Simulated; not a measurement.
# Simulated STM of 1T-CoBrI, 2 layers, AA, part 3 of 4

Aim: Tersoff-Hamann images and vacuum spectra of 1T-CoBrI, 2 layers, AA.

Plane-wave DFT, r2SCAN-D4, built-in PAW (the session's first sound run).

So far. Step 2 (Relaxation): The lattice constant a goes from 3.680 to 3.890 Å.

## Step 3: Band densities for the images (continued)

Level of this step: plane-wave DFT, r2SCAN-D4, built-in PAW; Tersoff-Hamann images.

Projected DOS per atom over height of the atomic layer and energy from the Fermi level. Layers: I Co Br I Co Br from below.

Ten even steps from '_' (0.00 states/eV) to '@' (3.07 states/eV), each cell a mean:
```
__..________
____________
____________
____________
____________
__..__..@@..
..@@..__::__
________##__
__##________
____________
____________
..____==**..
++##::==%%::
==##::::..::
::....--::--
++----++++--
==**::--**==
==##++--****
--==++..::--
..::::::--::
::--::--##++
--%%++::@@==
```
Columns: height of the atomic layer (Å) from 8.5 to 17.9 (not evenly spaced); rows upwards: energy from the Fermi level (eV) from -4.97 to 3.92.

Spin density in the ca plane at fractional y = 0.000, with atoms of Co within 0.2 Å of it.

Ten even steps from '0' (-7.94 × 1e0 e/Å³) to '9' (6.37 × 1e0 e/Å³), each cell a mean:
```
55555555555555555556776555555555555554245555
55555555555555555555555555555555555555555555
55555555555555555555555555555555555555555555
55555555555555555555555555555555555555555555
55555555555555555555555555555555555555555555
55555555555555555555555555555555555555555555
55555555555555555555555555555555555555555555
55555555555555555555555555555555555555555555
55555555555555555555665555555555555555455555
55555555555555555556996555555555555553025555
```
Columns run along c (16.0 Å, from fractional 0.11 to 0.71 of the cell), rows up along a (3.9 Å). Atoms in or near the plane, at fractional coordinates: Co at (0.38, 0.00), Co at (0.63, 0.00).

Band density in the ca plane at fractional y = 0.000, with atoms of Co within 0.2 Å of it.

Ten steps, logarithmic in the rise over the least value, from '0' (0.0 Å⁻³) to '9' (2.5 Å⁻³), each cell a mean:
```
00000000000000000001330000000000000015862000
00000000000000000000000000000000000013431000
00000000000000000000000000000000111100110000
00000000000000011100000000000000122210000000
00000000000000011100000000000001222210000010
00000000000000011100000000000001122210000000
00000000000000001000000000000000122110000000
00000000000000000000000000000000011001221000
00000000000000000000110000000000000014652000
00000000000000000001440000000000000006971000
```
Columns run along c (16.0 Å, from fractional 0.11 to 0.71 of the cell), rows up along a (3.9 Å). Atoms in or near the plane, at fractional coordinates: Co at (0.38, 0.00), Co at (0.63, 0.00).

Band density in the ca plane at fractional y = 0.000, with atoms of Co within 0.2 Å of it.

Ten steps, logarithmic in the rise over the least value, from '0' (0.0 Å⁻³) to '9' (5.3 Å⁻³), each cell a mean:
```
00000000000000000000000476200000000000002686
00000000000000000000000233100000000000001343
00000000000000000000100000000000000001100111
00000000000000000011110000000000000111110000
00000000000000000011111000000000000112211000
00000000000000000011111000000000000112211000
00000000000000000001110000000000000011110000
00000000000000000000000111100000000000001222
00000000000000000000000355200000000000002565
00000000000000000000000487100000000000001797
```
Columns run along c (16.0 Å, from fractional 0.05 to 0.66 of the cell), rows up along a (3.9 Å). Atoms in or near the plane, at fractional coordinates: Co at (0.38, 0.00), Co at (0.63, 0.00).

Over the biases and setpoints the corrugation runs from 0.25 to 0.49 Å.

## Step 4: Another functional: hamiltonian.xc = "pbe"

This step: plane-wave DFT, PBE, built-in PAW; Tersoff-Hamann images, but for the change named below.

The geometry is kept and the functional is PBE; other changes against the main runs: but for the change named below files, cutoff 500 → 420 and no dispersion term, which doesn't act on the electrons.

input.yaml reads:

```yaml
crystal:
  lattice:
    - [3.8904510876, 0.0, 0.0]
    - [-1.9452255438, 3.3692294741, 0.0]
    - [0.0, 0.0, 26.3936558314]
  atoms:
    - { symbol: I, position: [0.6666666667, 0.3333333333, 0.3220470879], spin: 0.16 }
    - { symbol: Co, position: [0.0, 0.0, 0.3832579958], spin: 2.54 }
    - { symbol: Br, position: [0.3333333333, 0.6666666667, 0.4344026535], spin: 0.13 }
    - { symbol: I, position: [0.6666666667, 0.3333333333, 0.5655762568], spin: -0.16 }
    - { symbol: Co, position: [0.0, 0.0, 0.6266858722], spin: -2.55 }
    - { symbol: Br, position: [0.3333333333, 0.6666666667, 0.6779529121], spin: -0.13 }
magnetization:
  spin_polarized: true
kpoints:
  mp_grid: { grid: [18, 18, 1] }
hamiltonian:
  xc: pbe
scf:
  occupations: { method: fermi_dirac, width: 0.05 }
  convergence: { dr2_threshold: 1.0e-09 }
  n_extra_bands: 13
efield:
  axis: 3
  dipole_correction: true
  ramp_position: 0.97
  ramp_width: 0.06
output:
  band_densities: [{ e_range: [-1.5, 0] }, { e_range: [0, 1.5] }]
  write_potential: true
  write_density: true
  volumetric_format: npy
```

Started as:

```bash
> dft run input.yaml --threads 4 --pin off --max-ram 12288MiB --backend cpu --events-out ev --progress --plain --runs-dir out
```

Numbers of over 12 decimals in the logs are rounded to 6 here.

Output:

```text
[...]
Crystal: 6 atoms, lattice volume = 345.963 Å³
Basis set: ecut = 420 eV, 6821 PW (Γ)
Bands: 54, of which v1, the nominal top of the filled ones, is band 41 counted from 1 (40 counted from 0)
Symmetry: 6 space group operations
k-points: 37 of 324 (time reversal used)
[...]
Starting moments: Σ|m| = 5.67 μB on 6 of 6 sites
[...]
SCF iter   2: F=—  HF=-30843.915995 eV  |F-HF|=—  |Δ(HF+E_count)|=    1.08e0  Δρ=8.89e-3 (↑8.88e-3 ↓8.89e-3)  dr2=2.48e-1  dr2_m=1.46e-1  M=-0.006 μB ∫|m|=5.938 μB  β_m=0.50  ethr=1.54e-3  p=-0.011 e·Å  D=-5.93e-3 V/Å  ΔV_dip=0.16 eV  dr2_dipole=6.16e-3  V_vac-E_F(+/−)=5.36/5.21 eV  ⟨swp⟩=4.0  Hψ=7642  notcnv=0  defer=77
density mixer auto → msr1: a metal under ldos (density of states about μ 1.48 of a free-electron gas's, 72 screened modes)
SCF iter   3: F=—  HF=-30845.440239 eV  |F-HF|=—  |Δ(HF+E_count)|=         —  Δρ=1.34e-2 (↑1.34e-2 ↓1.31e-2)  dr2=3.67e-1  dr2_m=2.59e-1  M=-0.015 μB ∫|m|=5.986 μB  β_m=1.00  ethr=3.02e-4  p=-0.023 e·Å  D=-1.22e-2 V/Å  ΔV_dip=0.32 eV  dr2_dipole=1.42e-4  V_vac-E_F(+/−)=5.36/5.04 eV  ⟨swp⟩=4.1  Hψ=9264  notcnv=0  defer=322  κ⁻¹=1.0e0(r=1)
[...]
SCF iter  16: F=-30845.273800 eV  HF=-30845.273800 eV  |F-HF|=0.00e0  |Δ(HF+E_count)|=  3.57e-10  Δρ=1.61e-7 (↑1.61e-7 ↓1.25e-7)  dr2=9.51e-11  dr2_m=4.06e-11  M=-0.011 μB ∫|m|=5.907 μB  ethr=1.00e-12  p=-0.031 e·Å  D=-1.64e-2 V/Å  ΔV_dip=0.43 eV  dr2_dipole=1.31e-11  V_vac-E_F(+/−)=5.75/5.32 eV  ⟨swp⟩=12.7  Hψ=18565  notcnv=0
SCF 1 converged in 16 iterations: F = -30845.273800 eV  dr2 = 9.51e-11
[...]
SCF converged after 16 iterations
Magnetization: -0.0109 μB (40.9946 up, 41.0054 down)
Absolute magnetization: 5.9061 μB (∫|ρ↑−ρ↓|, with the PAW one-centre terms)
[...]
Per-site moments (μB) at R_I (Å): [(0.179121, 1.141314), (2.382611, 1.080988), (0.154050, 1.080988), (-0.175391, 1.140670), (-2.390416, 1.081675), (-0.160656, 1.081675)]
Free energy (F): -30845.273800 eV
[...]
Internal energy: -30845.252780 eV  (E = F + TS)
E sigma→0 (E₀):  -30845.263290 eV
Entropy (-TS):   -0.021020 eV (-3.503 meV/atom)
Fermi energy:    0.307714 eV
Dipole field:    D = -0.016418 V/Å  (p = -0.031390 e·Å, saw-weighted, corrected)
Work function:   Φ+ = 5.7498 eV   Φ− = 5.3165 eV
[...]
--- Band table (eV; the first three rows and the last of 74) ---
  k-point 0 ↑: bands = [... 37 lower, -0.4406, -0.4406, 0.3265, 0.3265, 0.4849, 1.9341, 1.9341, 3.5896, ... 9 higher]
  k-point 1 ↑: bands = [... 37 lower, -0.3816, -0.3163, 0.1861, 0.3019, 0.5259, 1.8412, 1.9131, 3.7203, ... 9 higher]
  k-point 2 ↑: bands = [... 37 lower, -0.3605, -0.1801, -0.1559, 0.2383, 0.5935, 1.6422, 1.8586, 4.0551, ... 9 higher]
  k-point 36 ↓: bands = [... 37 lower, -0.7220, -0.3027, -0.0476, 0.0192, 0.3604, 1.2704, 1.5897, 4.4623, ... 9 higher]
--- Band densities, each state counted as filled ---
  window                                       electrons  max residual (eV)  cut levels
  e_range: [-1.5, 0]                 4.750000 + 4.750000             2.2e-6           0
  e_range: [0, 1.5]                  2.925926 + 2.944444             5.0e-4           0
```

Run time: 82 s. Hardware: 4 threads of Arm Neoverse V1, shared host; peak memory 1.8 GiB; 5.4 min of CPU time.

This step gave:

```
energy at zero smearing        : -30845.2633 eV
total moment                   : -0.01087 μB
site moments                   : 0.1791, 2.383, 0.1540, -0.1754, -2.390, -0.1607 μB
work function, upper face      : 5.750 eV
work function, lower face      : 5.316 eV
dipole along the normal        : -0.03139 e·Å
decay constant at -1.5 V       : 1.418 Å⁻¹
decay constant at +1.5 V       : 1.231 Å⁻¹
step between the vacuum levels : 0.4333 eV
```

Tip height over the top atom over a1 and a2. Constant current at the density 1.495e-05 e/Å^3, sample bias -1.5 V.

Ten even steps from '_' (3.33 Å) to '@' (3.68 Å):
```
______..::----==++++**************++++==----::..______
____..::----==++******########******++==----::..______
__..::--====++****####%%%%%%####****++====--::..______
..::--====++**####%%%%%%%%%%%%####**++====--::....__..
::----==++**##%%%%%%@@@@@@%%%%%%##**++==----::........
::--==++**##%%%%@@@@@@@@@@@@%%%%##**++==--::::......::
--==++**##%%%%@@@@@@@@@@@@@@%%%%##**++==--::........::
==++****##%%@@@@@@@@@@@@@@@@%%##****++==--::......::--
==++**##%%%%@@@@@@@@@@@@@@%%%%##**++==--::::....::::--
++****##%%@@@@@@@@@@@@@@@@%%##****++==--::......::--==
++**##%%%%@@@@@@@@@@@@@@%%%%##**++==--::........::--==
++**##%%%%@@@@@@@@@@@@%%%%##**++==--::::......::::--==
++**##%%%%%%@@@@@@%%%%%%##**++==--::::........::::--==
++**####%%%%%%%%%%%%####**++====--::....__....::--====
++****####%%%%%%####****++====--::..________..::--====
++******########******++==----::..__________..::----==
++++**************++++==--::::..____________..::::--==
==++++++++++++++++====--::::..______________..::::--==
==================----::::....____________....::::----
------====--------::::......______________......::::--
::----------::::::::..........________..........::::::
::::::::::::::......................................::
........................::::::::::::::::..............
________..........::::::::::------::::::::::..........
__________......::::--------====--------::::......____
________....::::----==================----::::....____
________..::::--====++++++++++++++++====--::::..______
```
Columns: a1 from 0 to 0.963; rows upwards: a2 from 0 to 0.963.

Tip height over the top atom over a1 and a2. Constant current at the density 1.198e-05 e/Å^3, sample bias -1.5 V, tip polarisation 0.4 along the up spin.

Ten even steps from '_' (3.33 Å) to '@' (3.68 Å):
```
______..::----==++++**************++++==----::..______
____..::----==++****############****++==----::..______
__..::--====++**######%%%%%%######**++====--::..______
..::--====++**####%%%%%%%%%%%%####**++====--::....__..
::----==++**##%%%%%%@@@@@@%%%%%%##**++==----::........
::--==++**##%%%%@@@@@@@@@@@@%%%%##**++==--::::......::
--==++**##%%%%@@@@@@@@@@@@@@%%%%##**++==--::::....::::
==++**####%%@@@@@@@@@@@@@@@@%%####**++==--::......::--
==++**##%%%%@@@@@@@@@@@@@@%%%%##**++==--::::....::::--
++**####%%@@@@@@@@@@@@@@@@%%####**++==--::::..::::--==
++**##%%%%@@@@@@@@@@@@@@%%%%##**++==--::::....::::--==
++**##%%%%@@@@@@@@@@@@%%%%##**++==----::......::----==
++**##%%%%%%@@@@@@%%%%%%##**++====--::........::--====
++**####%%%%%%%%%%%%####**++++==--::..........::--==++
++**######%%%%%%######**++====--::....____....::--====
++****############****++====--::....______....::--====
++++**************++++==----::....________....::----==
==++++++++++++++++====----::....__________....::----==
==================----::::....____________....::::----
------====--------::::::......__________......::::::--
::----------::::::::::........................::::::::
::::::::::::::::..................................::::
....................::::::::::::::::::::::::..........
________..........::::::--------------::::::..........
__________....::::::------========------::::::....____
________....::::----========++========----::::....____
________..::::--====++++++++++++++++====--::::..______
```
Columns: a1 from 0 to 0.963; rows upwards: a2 from 0 to 0.963.

Tip height over the top atom over a1 and a2. Constant current at the density 1.450e-05 e/Å^3, sample bias +1.5 V.

Ten even steps from '_' (3.37 Å) to '@' (3.65 Å):
```
______..::::--====++++**********++++====--::::..______
____..::::--==++++****########****++++==--::::..______
__..::::--==++****##############****++==--::::..______
..::::--==++**####%%%%%%%%%%%%####**++==--::::..______
..::--==++**####%%%%@@@@@@%%%%####**++==--::..........
::--==++**####%%@@@@@@@@@@@@%%####**++==--::..........
--==++**####%%@@@@@@@@@@@@@@%%####**++==--::........::
--==++**##%%@@@@@@@@@@@@@@@@%%##**++==----::......::--
==++**##%%%%@@@@@@@@@@@@@@%%%%##**++==--::::....::::--
==++**##%%@@@@@@@@@@@@@@@@%%##**++==----::......::----
++**####%%@@@@@@@@@@@@@@%%####**++==--::........::--==
++**####%%@@@@@@@@@@@@%%####**++==--::::......::::--==
++**####%%%%@@@@@@%%%%####**++==--::::........::::--==
++**####%%%%%%%%%%%%####**++==----::..........::----==
++****##############****++==----::....____....::----==
++++****########****++++==----::....______....::----==
==++++**********++++====--::::....________....::::--==
====++++++++++++====----::::....__________....::::----
--==============------::::....____________....::::----
------------------::::........__________........::::--
::::::::::::::::::::............................::::::
..::::::::............................................
........................::::::::::::::::..............
__________........::::::::::------::::::::::........__
__________......::::--------------------::::......____
__________....::------==============------::....______
________....::----====++++++++++++====----::....______
```
Columns: a1 from 0 to 0.963; rows upwards: a2 from 0 to 0.963.

Tip height over the top atom over a1 and a2. Constant current at the density 2.018e-05 e/Å^3, sample bias +1.5 V, tip polarisation 0.4 along the up spin.

Ten even steps from '0' (3.37 Å) to '9' (3.65 Å):
```
000122344556666655443221000
001223455667777665543221000
012234566777777766543221000
122345677888888776543221000
123456778899988776543211111
234567789999998776543211111
345677899999998776543211112
345678999999998765433211123
456788999999988765432211223
456789999999987654332111233
567789999999877654321111234
567789999998776543221112234
567788999887765432211112234
567788888877654332111112334
566777777766543321100112334
556677776655433211000112334
455666665544322110000112234
445555554433221100000112233
344444443332211000000112233
333333333221111000001111223
222222222211111111111111222
122221111111111111111111111
111111111111222222221111111
000001111222223332222211110
000001112233333333332211100
000001123334444444333211000
000011233445555554433211000
```
Columns: a1 from 0 to 0.963; rows upwards: a2 from 0 to 0.963.

Site moment by atom:

```
atom  site moment (μB)
  I1              0.18
 Co2              2.38
 Br3              0.15
  I4             -0.18
 Co5             -2.39
 Br6             -0.16
```

The work function of the upper face is 5.75 eV.

(Part 3 of 4 ends here.)

[Logs are printed without paths, hosts, clocks, repeated set-up lines and the standing remarks that a program may print on its own settings, such as how far it seeks lower states.]

[Hosts, paths, dates, database ids (printed as entryN), source tags and the programs' standing remarks are cut or masked in the printed files.]
